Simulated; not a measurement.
# What Sn2Ge (model cell, started as cuprite) distorts into

Aim: this structure of Sn2Ge (model cell, started as cuprite) is to be tested for unstable modes, and one is followed downhill.

Main program and level: unnamed code; DFT LDA, scalar-relativistic, plane waves, PAW.

The structure was built from a prototype and need not be the compound's stable phase.

**1. The structure**

It takes space group Pn-3m (No. 224, cubic). Conventional cell: a = 5.876 Å, b = 5.876 Å, c = 5.876 Å, α = 90.00°, β = 90.00°, γ = 90.00°. Nearest to Ge lie 4 Sn at 2.54 Å. Nearest to Sn lie 2 Ge at 2.54 Å. Farther neighbours are not listed.

**2. The dispersion**

The cell comes from relaxations at this level that are not shown. Stability and thermal properties need the whole zone. Linear response on a 2×2×2 q mesh gives force constants as far as a supercell of that size would.

The input, input.yaml:

```yaml
crystal:
  lattice:
    - [5.87551948, 0.0, 0.0]
    - [0.0, 5.87551948, 0.0]
    - [0.0, 0.0, 5.87551948]
  atoms:
    - { symbol: Ge, position: [0.0, 0.0, 0.0] }
    - { symbol: Ge, position: [0.5, 0.5, 0.5] }
    - { symbol: Sn, position: [0.25, 0.25, 0.25] }
    - { symbol: Sn, position: [0.75, 0.75, 0.25] }
    - { symbol: Sn, position: [0.75, 0.25, 0.75] }
    - { symbol: Sn, position: [0.25, 0.75, 0.75] }
kpoints:
  mp_grid: { grid: [6, 6, 6] }
hamiltonian:
  xc: lda
scf:
  occupations: { method: methfessel_paxton, width: 0.2 }
output:
  eigenvalues: true
phonons:
  method: dfpt
  qmesh: [2, 2, 2]
  temperatures: { t_max: 1000, t_step: 50 }
  qpath:
    path:
      - [[0.0, 0.0, 0.0], [0.0, 0.5, 0.0], [0.5, 0.5, 0.0], [0.0, 0.0, 0.0], [0.5, 0.5, 0.5], [0.0, 0.5, 0.0]]
      - [[0.5, 0.5, 0.5], [0.5, 0.5, 0.0]]
    npoints: 10
```

The run is started by

```bash
dft run input.yaml --threads 8 --pin off --max-ram 14336MiB --backend cpu --events-out ev --progress --plain --runs-dir out
```

Numbers of over 12 decimals in the logs are rounded to 6 here.

Output:

```text
Warning: phonons: the dynamical matrix that this run interpolates holds no multipole term above the dipole-dipole one, and a site of this crystal is no centre of inversion, so its interpolated transverse optical and acoustic branches and sound speeds can stay off near Gamma, and the density of states and the thermodynamics with them. What a run solves at a wave vector of phonons.qpoints, Gamma apart, where the deck admits one, is free of this, and under fd what a larger phonons.supercell samples
Engine: dft, aarch64-unknown-linux-gnu
Pseudopotentials: kind: paw
Pseudopotential: Ge, paw, valence charge 14, recommended cutoff 420 eV (normal), Ge.paw
Pseudopotential: Sn, paw, valence charge 14, recommended cutoff 420 eV (normal), Sn.paw
Functional definition: SPW92
  exchange = slater_x
  correlation = pw_c
Crystal: 6 atoms, lattice volume = 202.833 Å³
Basis set: ecut = 420 eV, 3911 PW (Γ), exchange–correlation on 80×80×80 points (8 copies of the dense FFT grid, shifted against one another)
Bands: 51, of which v1, the nominal top of the filled ones, is band 42 counted from 1 (41 counted from 0)
Symmetry: 48 space group operations
k-points: 20 of 216
Non-local potential: Ge, projectors of the file, l = 0: 2, l = 1: 2, l = 2: 3, l = 3: 1
Non-local potential: Sn, projectors of the file, l = 0: 2, l = 1: 2, l = 2: 2, l = 3: 2
PAW form: soft (Blöchl's): semilocal exchange-correlation on the pseudo side does not see the compensation charge
PAW frozen core: Ge, regenerated for the run's functional, and the local potential with it (the file was generated under x = pbe(κ = 0.804, μ = 0.219515), c = pbe(β = 0.066725))
PAW frozen core: Sn, regenerated for the run's functional, and the local potential with it (the file was generated under x = pbe(κ = 0.804, μ = 0.219515), c = pbe(β = 0.066725))
PAW one-centre angular grid: Ge, 590 points (default); XC on 64 Gauss nodes
PAW one-centre angular grid: Sn, 590 points (default); XC on 64 Gauss nodes
Initial density: superposition of atomic densities (neutral atoms: chi_scale 0, normalization atom), corrected by the library's trained network
Initial wavefunctions: pseudopotential atomic-orbital guess
Functional: x = slater, c = lda
SCF iter   1: F=—  HF=-31944.810495 eV  |F-HF|=—  |Δ(HF+E_count)|=         —  Δρ=5.28e-3  dr2=3.46e-2  ethr=1.77e-3  ⟨swp⟩=7.7  Hψ=4445  notcnv=0
preconditioner: auto → LDOS  [metal: Δε(μ)=0.083 eV  Ē_g=7.012 eV  σ=0.200 eV  W_gap=0.34  n_scr=32 (ndim 8)  ℏωp=12.8 eV  f_vac=0.012  D(μ)=3.43/eV (n_scr^D=18)  β→1.0]
SCF iter   2: F=—  HF=-31944.802613 eV  |F-HF|=—  |Δ(HF+E_count)|=   7.88e-3  S|Δr|=    0.00e0  Δρ=2.44e-3  dr2=9.16e-3  ethr=4.12e-5  ⟨swp⟩=2.0  Hψ=2041  notcnv=0
preconditioner: auto → Kerker (q_TF=auto, 2.355 Å⁻¹)  [metal: Δε(μ)=0.078 eV  Ē_g=7.015 eV  σ=0.200 eV  W_gap=0.32  n_scr=32 (ndim 8)  ℏωp=12.8 eV  f_vac=0.006  D(μ)=3.46/eV (n_scr^D=18)  β→0.5]
SCF iter   3: F=—  HF=-31944.796608 eV  |F-HF|=—  |Δ(HF+E_count)|=   6.00e-3  S|Δr|=    0.00e0  Δρ=6.52e-4  dr2=1.22e-3  ethr=1.09e-5  ⟨swp⟩=2.0  Hψ=1828  notcnv=0
SCF iter   4: F=—  HF=-31944.796375 eV  |F-HF|=—  |Δ(HF+E_count)|=   2.33e-4  S|Δr|=    0.00e0  Δρ=1.58e-4  dr2=6.88e-5  ethr=1.45e-6  ⟨swp⟩=2.0  Hψ=1163  notcnv=0
SCF iter   5: F=—  HF=-31944.796348 eV  |F-HF|=—  |Δ(HF+E_count)|=   2.74e-5  S|Δr|=    0.00e0  Δρ=5.69e-5  dr2=8.67e-6  ethr=8.20e-8  ⟨swp⟩=2.0  Hψ=1839  notcnv=0
SCF iter   6: F=—  HF=-31944.796342 eV  |F-HF|=—  |Δ(HF+E_count)|=   5.05e-6  S|Δr|=    0.00e0  Δρ=1.86e-5  dr2=7.44e-7  ethr=1.03e-8  ⟨swp⟩=2.0  Hψ=1844  notcnv=0
SCF iter   7: F=—  HF=-31944.796341 eV  |F-HF|=—  |Δ(HF+E_count)|=   1.38e-6  S|Δr|=    0.00e0  Δρ=4.85e-6  dr2=9.17e-8  ethr=8.86e-10  ⟨swp⟩=3.0  Hψ=1882  notcnv=0
SCF iter   8: F=—  HF=-31944.796341 eV  |F-HF|=—  |Δ(HF+E_count)|=   1.20e-8  S|Δr|=    0.00e0  Δρ=1.37e-6  dr2=6.05e-9  ethr=1.09e-10  ⟨swp⟩=2.6  Hψ=1782  notcnv=0
SCF iter   9: F=—  HF=-31944.796341 eV  |F-HF|=—  |Δ(HF+E_count)|=   2.87e-9  S|Δr|=    0.00e0  Δρ=3.42e-7  dr2=3.55e-10  ethr=7.20e-12  ⟨swp⟩=2.0  Hψ=1102  notcnv=0
SCF iter  10: F=—  HF=-31944.796341 eV  |F-HF|=—  |Δ(HF+E_count)|=  1.13e-10  S|Δr|=    0.00e0  Δρ=7.30e-8  dr2=1.38e-11  ethr=1.00e-12  ⟨swp⟩=1.0  Hψ=996  notcnv=0
SCF iter  11: F=-31944.796341 eV  HF=-31944.796341 eV  |F-HF|=3.64e-12  |Δ(HF+E_count)|=    0.00e0  S|Δr|=    0.00e0  Δρ=1.77e-8  dr2=7.73e-13  ethr=1.00e-12  ⟨swp⟩=12.4  Hψ=4933  notcnv=0
SCF 1 converged in 11 iterations: F = -31944.796341 eV  dr2 = 7.73e-13
  greatest PAW one-centre occupation: 0.998 electrons in one spin orbital (limit 2), on the Ge atom at site 1 (counted from 0), in its partial waves of l = 2
Initial density: read from a saved state, or passed on in memory by an earlier SCF of this step, an earlier step, the calling program or the single point that the run made first
iter 1 solved again at ethr=1.74e-7 eV; its pass at ethr=3.10e-3 eV (dr2=1.47e-4 eV) is discarded
SCF iter   1: F=—  HF=-31944.796344 eV  |F-HF|=—  |Δ(HF+E_count)|=         —  Δρ=6.05e-7  dr2=7.99e-10  ethr=1.74e-7  ⟨swp⟩=3.9  Hψ=6994  notcnv=0
eigensolver tolerance schedule: the retry pair's looser diagonalisation over-reported the residual by 183352.30 of it (diagonalisation noise at an unbounded share of the residual, at the tolerance the schedule requests for it); recorded, not acted on — ethr = c·dr2/N_el stays at c = 1.0e-1
preconditioner: auto → Kerker (q_TF=auto, 2.355 Å⁻¹)  [metal: Δε(μ)=0.078 eV  Ē_g=7.015 eV  σ=0.200 eV  W_gap=0.32  n_scr=32 (ndim 8)  ℏωp=12.8 eV  f_vac=0.005  D(μ)=3.44/eV (n_scr^D=18)]
SCF iter   2: F=—  HF=-31944.796341 eV  |F-HF|=—  |Δ(HF+E_count)|=   2.89e-6  S|Δr|=    0.00e0  Δρ=4.56e-7  dr2=3.98e-10  ethr=1.00e-12  ⟨swp⟩=4.2  Hψ=2989  notcnv=0
SCF iter   3: F=—  HF=-31944.796341 eV  |F-HF|=—  |Δ(HF+E_count)|=  3.71e-10  S|Δr|=    0.00e0  Δρ=2.38e-7  dr2=1.23e-10  ethr=1.00e-12  ⟨swp⟩=2.0  Hψ=1242  notcnv=0
SCF iter   4: F=—  HF=-31944.796341 eV  |F-HF|=—  |Δ(HF+E_count)|=  1.09e-10  S|Δr|=    0.00e0  Δρ=1.23e-7  dr2=3.59e-11  ethr=1.00e-12  ⟨swp⟩=1.0  Hψ=1020  notcnv=0
SCF iter   5: F=—  HF=-31944.796341 eV  |F-HF|=—  |Δ(HF+E_count)|=  1.09e-11  S|Δr|=    0.00e0  Δρ=9.82e-8  dr2=2.08e-11  ethr=1.00e-12  ⟨swp⟩=1.0  Hψ=1020  notcnv=0
SCF iter   6: F=-31944.796341 eV  HF=-31944.796341 eV  |F-HF|=1.46e-11  |Δ(HF+E_count)|=  1.09e-11  S|Δr|=    0.00e0  Δρ=6.30e-8  dr2=8.50e-12  ethr=1.00e-12  ⟨swp⟩=4.3  Hψ=3257  notcnv=0
SCF 2 converged in 6 iterations: F = -31944.796341 eV  dr2 = 8.50e-12
phonons: the bands overlap, so this run is a metal and interpolates without the dipole-dipole term. If the crystal is really an insulator or semiconductor, its LO-TO splitting is missing
NSCF: frozen V_eff on 20 k-points
NSCF: frozen V_eff on 68 k-points
DFPT response loops at q = (0, 0, 0) (fractional): preconditioner auto → Kerker (q_TF=auto, 2.355 Å⁻¹) (partly filled bands, converged f_vac=0.005); β = 1.00, the filter's whole step (`scf.mixing.beta` (0.50) is not read by the response loops under this deck's `scf.mixing.preconditioner`; to damp them name `kerker` or `kerker_dos`, under which they read `scf.mixing.beta`, and type it under 1.00, their step now; both keys bind the ground state too); Broyden in place of MSR1
NSCF: frozen V_eff on 224 k-points
DFPT response loops at q = (0, 0, -0.5) (fractional): mixed as the last ones told, above
NSCF: frozen V_eff on 224 k-points
DFPT response loops at q = (0, -0.5, -0.5) (fractional): mixed as the last ones told, above
NSCF: frozen V_eff on 136 k-points
DFPT response loops at q = (-0.5, -0.5, -0.5) (fractional): mixed as the last ones told, above
SCF converged after 11 iterations
Stability not checked: this state was not tested for a lower state beside it, because cold or Methfessel-Paxton smearing, or corrected tetrahedra, fill the levels in a way that the test cannot read (fill_not_monotonic; see scf.lower_state_search)
Free energy (F): -31944.796341 eV
Harris-Foulkes:  -31944.796341 eV  (|F-HF|=3.64e-12)
Internal energy: -31944.798334 eV  (E = F + TS)
E sigma→0 (E₀):  -31944.796839 eV
Entropy (-TS):   0.001993 eV (0.332 meV/atom)
Fermi energy:    6.352241 eV
--- Per-component energies (eV) ---
  E_band       = -939.088943
  E_kinetic    = 970.487407
  E_local      = -10338.623102  (includes V_loc(G=0)·N_el)
  E_nonlocal   = 727.397703
  E_hartree    = 5131.422977
  E_xc         = -1663.574410
  E_vxc        = -520.309354  (∫ρ·V_xc dr)
  E_paw        = -19854.162525  (= ΣΔE_a)
  E_vpaw       = -2040.888170  (= ΣTr[D̂ρ^β])
  E_aug_tail   = 0.000705  (compensation charges beyond the density's cutoff)
  E_ewald      = -6923.263336
  E_core_change = 5.516245  (= ΣΔE_core)
  E_smearing   = 0.001993  (= −TS)
  E_closure    = -0.000000  (closes the sum)
  Σ components = -31944.796341   (vs F -31944.796341, Δ=0.00e0)
--- Band table (eV; the first three rows and the last of 20) ---
  k-point 0: bands = [... 38 lower, 3.3862, 4.3290, 4.3290, 7.3759, 7.3759, 7.3759, 7.9379, 7.9379, ... 5 higher]
  k-point 1: bands = [... 38 lower, 4.4491, 4.4651, 4.6021, 6.9427, 6.9445, 6.9445, 7.9451, 8.1760, ... 5 higher]
  k-point 2: bands = [... 38 lower, 4.8051, 5.3192, 5.6480, 6.1354, 6.7092, 6.7092, 7.5279, 7.6582, ... 5 higher]
  k-point 19: bands = [... 38 lower, 4.6530, 6.2191, 6.2191, 6.2191, 8.4217, 8.4217, 8.4878, 8.4878, ... 5 higher]
--- Phonons (Γ-DFPT): 2 representative perturbations + reference (Σ response iterations 6) ---
  ASR residual: 4.185e-5 → 0.000e0 eV/Å²; symmetrization residual: 4.081e-6 eV/Å²
  ASR residual per site (eV/Å²): 2.64e-7 2.64e-7 4.18e-5 4.18e-5 4.18e-5 4.18e-5
  Γ frequencies (cm⁻¹): -85.07 -85.07 -85.07 -79.39 -79.39 -77.62 -77.62 -77.62 0.00 0.00 0.00 161.82 161.82 161.82 178.05 253.08 253.08 253.08
--- Phonons (arbitrary-q DFPT): 4 irreducible q on the 2×2×2 mesh ---
  q = [0.0000, 0.0000, 0.0000] (star 1, of the zone-centre solve; hermiticity 1.13e-6, symmetrization 7.73e-12): -85.07 -85.07 -85.07 -79.39 -79.39 -77.62 -77.62 -77.62 -0.00 0.00 0.00 161.82 161.82 161.82 178.05 253.08 253.08 253.08
  q = [0.0000, 0.0000, -0.5000] (star 3, 4 solved perturbations in 284 linear systems a pass and spin channel, the states on 112 of 216 k-point pairs; hermiticity 1.45e-6, symmetrization 2.10e-9): -89.53 -89.53 -80.21 -80.21 -76.99 -76.99 -62.12 -62.12 -33.25 -33.25 88.72 88.72 153.81 153.81 230.13 230.13 256.16 256.16
  q = [0.0000, -0.5000, -0.5000] (star 3, 4 solved perturbations in 284 linear systems a pass and spin channel, the states on 112 of 216 k-point pairs; hermiticity 2.30e-6, symmetrization 2.17e-9): -88.54 -88.54 -82.36 -82.36 -67.69 -67.69 -62.59 -62.59 -31.65 -31.65 86.11 86.11 150.79 150.79 226.33 226.33 250.82 250.82
  q = [-0.5000, -0.5000, -0.5000] (star 1, 2 solved perturbations in 108 linear systems a pass and spin channel, the states on 68 of 216 k-point pairs; hermiticity 4.27e-7, symmetrization 1.38e-9): -103.32 -103.32 -103.32 -65.31 -65.31 -65.31 -58.53 -58.53 -30.76 -30.76 -30.76 165.14 165.14 165.14 175.45 250.40 250.40 250.40
  sum rule: each row above includes the acoustic sum rule's correction from the zone centre's row sums; it moved no ω² by more than (0.38 cm⁻¹)²
  mesh force constants: q→R imaginary residual 2.77e-17; ASR residual 4.185e-5 → 0.000e0 eV/Å²; symmetrization residual 6.217e-15 eV/Å²
  interpolated dispersion: 62 rows × 18 modes
  density of states and harmonic sums: on the 12×12×12 q-mesh, interpolated from the force constants of a 2×2×2 supercell (no non-analytic term)
  largest difference from the sums on the solved wave vectors: F 7.07e-2 eV, S 9.06e-5 and C_V 2.13e-5 eV/K
  zero-point energy: 0.089249 eV/cell   skipped modes (ω ≤ 0): 846, of them read as no rigid motion or as one in doubt: 843 (1.002e1 modes/cell left out, lowest -103.32 cm⁻¹)   left out of the sums: 5.57e-1 of the cell's modes: C_V's classical limit lies that fraction below 3 k_B per atom; for a crystal, a wire or a layer, F and S can be off by more, and a phonons.interpolated_qmesh denser along its periods is the remedy for the sampling
```

The job ended after 2.5 min (8 threads of Arm Neoverse V2, shared host; peak memory 3.1 GiB).

The column dr2 measures how far the density is from self-consistency, as an energy; F and HF (Harris–Foulkes) agree once it is small.

Numbers from this step:

| Item | Value |
| --- | --- |
| volume per atom | 33.81 Å³ |
| gap on the k-mesh | 0 eV |
| sum-rule residual before enforcement | 4.18e-5 eV/Å² |
| lowest frequency on the path | -103.3 cm⁻¹ |
| point group | m-3m |
| highest frequency on the path or at a solved wavevector | 256.2 cm⁻¹ |
| highest optical mode at the zone centre (no LO-TO term) | 253.1 cm⁻¹ |
| lowest optical zone-centre mode | -85.07 cm⁻¹ |
| lowest mode on the q mesh (acoustic modes at Γ apart) | -103.3 cm⁻¹ |

Frequencies (cm⁻¹) solved at each irreducible wavevector; negative means imaginary. Frequencies by wavevector, by row:

| q in reciprocal lattice units | star | mode 1 | mode 2 | mode 3 | mode 4 | mode 16 | mode 17 | mode 18 |
| --- | --- | --- | --- | --- | --- | --- | --- | --- |
| 0 0 0 | 1 | -85.1 | -85.1 | -85.1 | -79.4 | 253.1 | 253.1 | 253.1 |
| 0 0 -0.5 | 3 | -89.5 | -89.5 | -80.2 | -80.2 | 230.1 | 256.2 | 256.2 |
| 0 -0.5 -0.5 | 3 | -88.5 | -88.5 | -82.4 | -82.4 | 226.3 | 250.8 | 250.8 |
| -0.5 -0.5 -0.5 | 1 | -103.3 | -103.3 | -103.3 | -65.3 | 250.4 | 250.4 | 250.4 |

Interpolated from a 2×2×2 q mesh. The phonon branches at the labelled points (cm⁻¹):

| point | branch 1 | branch 2 | branch 3 | branch 4 | branch 15 | branch 16 | branch 17 | branch 18 |
| --- | --- | --- | --- | --- | --- | --- | --- | --- |
| Γ | -85 | -85 | -85 | -79 | 178 | 253 | 253 | 253 |
| halfway | -88 | -84 | -81 | -81 | 204 | 247 | 255 | 255 |
| X | -90 | -90 | -80 | -80 | 230 | 230 | 256 | 256 |
| halfway | -88 | -88 | -84 | -84 | 228 | 228 | 254 | 254 |
| M | -88 | -88 | -82 | -82 | 226 | 226 | 251 | 251 |
| halfway | -86 | -86 | -85 | -85 | 210 | 244 | 253 | 255 |
| Γ | -85 | -85 | -85 | -79 | 178 | 253 | 253 | 253 |
| halfway | -93 | -93 | -78 | -77 | 209 | 243 | 253 | 253 |
| R | -103 | -103 | -103 | -65 | 176 | 250 | 250 | 250 |
| halfway | -97 | -94 | -83 | -78 | 211 | 240 | 252 | 252 |
| X | -90 | -90 | -80 | -80 | 230 | 230 | 256 | 256 |
| jump to R | -103 | -103 | -103 | -65 | 176 | 250 | 250 | 250 |
| halfway | -98 | -98 | -92 | -72 | 202 | 244 | 251 | 251 |
| M | -88 | -88 | -82 | -82 | 226 | 226 | 251 | 251 |

Symmetry leaves 4 wavevectors to solve. The lowest mode among them, the acoustic zeros apart, lies at q = (-0.5, -0.5, -0.5) and is imaginary, 103.3i cm⁻¹, so the energy falls along it.

**3. The mode frozen in, largest atomic shift 0 Å**

The mode followed lies at q = (0, 0, -0.5) with frequency 89.5i cm⁻¹ and is 2-fold degenerate, one of the unstable modes though not the softest. At small amplitude the distorted cell has space group no. 68 by a symmetry search on the positions. The undistorted cell that holds it gives the zero of energy on the same k mesh.

System of this step: Sn2Ge (model cell, started as cuprite). The structure is cubic, space group Pn-3m (No. 224). The conventional cell has a = 5.876 Å, b = 5.876 Å, c = 5.876 Å, α = 90.00°, β = 90.00°, γ = 90.00°. Ge has 4 Sn at 2.54 Å nearest. Sn has 2 Ge at 2.54 Å nearest. Farther neighbours are not listed.

The input, input.yaml:

```yaml
crystal:
  lattice:
    - [5.87551948, 0.0, 0.0]
    - [0.0, 5.87551948, 0.0]
    - [0.0, 0.0, 11.75103896]
  atoms:
    - { symbol: Ge, position: [0.0, 0.0, 0.5] }
    - { symbol: Ge, position: [0.0, 0.0, 0.0] }
    - { symbol: Ge, position: [0.5, 0.5, 0.25] }
    - { symbol: Ge, position: [0.5, 0.5, 0.75] }
    - { symbol: Sn, position: [0.25, 0.25, 0.125] }
    - { symbol: Sn, position: [0.25, 0.25, 0.625] }
    - { symbol: Sn, position: [0.75, 0.75, 0.125] }
    - { symbol: Sn, position: [0.75, 0.75, 0.625] }
    - { symbol: Sn, position: [0.75, 0.25, 0.375] }
    - { symbol: Sn, position: [0.75, 0.25, 0.875] }
    - { symbol: Sn, position: [0.25, 0.75, 0.375] }
    - { symbol: Sn, position: [0.25, 0.75, 0.875] }
kpoints:
  mp_grid: { grid: [6, 6, 4] }
hamiltonian:
  xc: lda
scf:
  occupations: { method: methfessel_paxton, width: 0.2 }
output:
  forces: true
  stress: true
  eigenvalues: true
```

Output:

```text
[...]
Crystal: 12 atoms, lattice volume = 405.666 Å³
Basis set: ecut = 420 eV, 7891 PW (Γ)
Bands: 101, of which v1, the nominal top of the filled ones, is band 84 counted from 1 (83 counted from 0)
Symmetry: 32 space group operations
[...]
k-points: 30 of 144
[...]
k-point 0: bands = [... 80 lower, 5.3854, 6.1773, 6.1773, 6.7452, 6.7452, 7.0289, 7.0289, 7.3128, ... 13 higher]
  k-point 1: bands = [... 80 lower, 5.5381, 5.9135, 5.9387, 6.7089, 6.7089, 7.0618, 7.0618, 7.1187, ... 13 higher]
  k-point 2: bands = [... 80 lower, 5.0682, 5.0682, 6.5524, 6.5524, 6.7780, 6.7780, 6.7780, 6.7780, ... 13 higher]
  k-point 29: bands = [... 80 lower, 5.7109, 5.7109, 6.5665, 6.5665, 7.3755, 7.3755, 8.0285, 8.0285, ... 13 higher]
[key lines of the parts left out:]
SCF converged after 8 iterations
Free energy (F): -63889.582600 eV
Fermi energy:    6.371088 eV
P = ⅓ Tr σ = 0.0713 GPa (0.713 kbar)
```

It took 9.4 s on 8 threads; peak memory 2.3 GiB; 73 s of CPU time.

Numbers from this step:

```
pressure                         : 0.07131 GPa
energy from the undistorted cell : 0 meV/atom
```

The run ends at a pressure of 0.07 GPa.

**4. The mode frozen in, largest atomic shift 0.6 Å**

The atoms are moved along the unstable eigenvector, the largest shift by 0.6 Å, with the cell fixed.

Edit input.yaml of step 3 so:

```diff
@@ -10,6 +10,6 @@
     - { symbol: Ge, position: [0.5, 0.5, 0.75] }
-    - { symbol: Sn, position: [0.25, 0.25, 0.125] }
-    - { symbol: Sn, position: [0.25, 0.25, 0.625] }
-    - { symbol: Sn, position: [0.75, 0.75, 0.125] }
-    - { symbol: Sn, position: [0.75, 0.75, 0.625] }
+    - { symbol: Sn, position: [0.3222087758, 0.1777912242, 0.125] }
+    - { symbol: Sn, position: [0.1777912242, 0.3222087758, 0.625] }
+    - { symbol: Sn, position: [0.6777912242, 0.8222087758, 0.125] }
+    - { symbol: Sn, position: [0.8222087758, 0.6777912242, 0.625] }
     - { symbol: Sn, position: [0.75, 0.25, 0.375] }
```

Output:

```text
[...]
Crystal: 12 atoms, lattice volume = 405.666 Å³
Basis set: ecut = 420 eV, 7891 PW (Γ)
Bands: 101, of which v1, the nominal top of the filled ones, is band 84 counted from 1 (83 counted from 0)
Symmetry: 8 space group operations
[...]
k-points: 39 of 144
[...]
k-point 0: bands = [... 80 lower, 5.4623, 6.1048, 6.2151, 6.3865, 6.5597, 6.5889, 6.6531, 6.7827, ... 13 higher]
  k-point 1: bands = [... 80 lower, 5.3715, 5.9070, 5.9546, 6.3652, 6.4300, 6.7608, 6.9727, 7.1564, ... 13 higher]
  k-point 2: bands = [... 80 lower, 5.4798, 5.4798, 6.3089, 6.3089, 6.4356, 6.4356, 7.2530, 7.2530, ... 13 higher]
  k-point 38: bands = [... 80 lower, 5.9515, 5.9515, 6.6047, 6.6047, 7.4108, 7.4108, 7.4345, 7.4345, ... 13 higher]
[key lines of the parts left out:]
SCF converged after 8 iterations
Free energy (F): -63891.227137 eV
Fermi energy:    6.363934 eV
P = ⅓ Tr σ = -0.4780 GPa (-4.780 kbar)
```

Run time: 13 s. Hardware: 8 threads; peak memory 2.5 GiB; 1.7 min of CPU time.

Numbers from this step:

```
pressure                         : -0.4780 GPa
energy from the undistorted cell : -136.7 meV/atom
```

The energy, extrapolated to zero smearing, is -136.75 meV/atom against the undistorted cell.

The run ends at a pressure of -0.48 GPa, with forces up to 0.62 eV/Å.

(Continued in part 2 of 3.)

[Logs are printed without paths, hosts, clocks, repeated set-up lines and the standing remarks that a program may print on its own settings, such as how far it seeks lower states.]

[Hosts, paths, dates, database ids (printed as entryN), source tags and the programs' standing remarks are cut or masked in the printed files.]
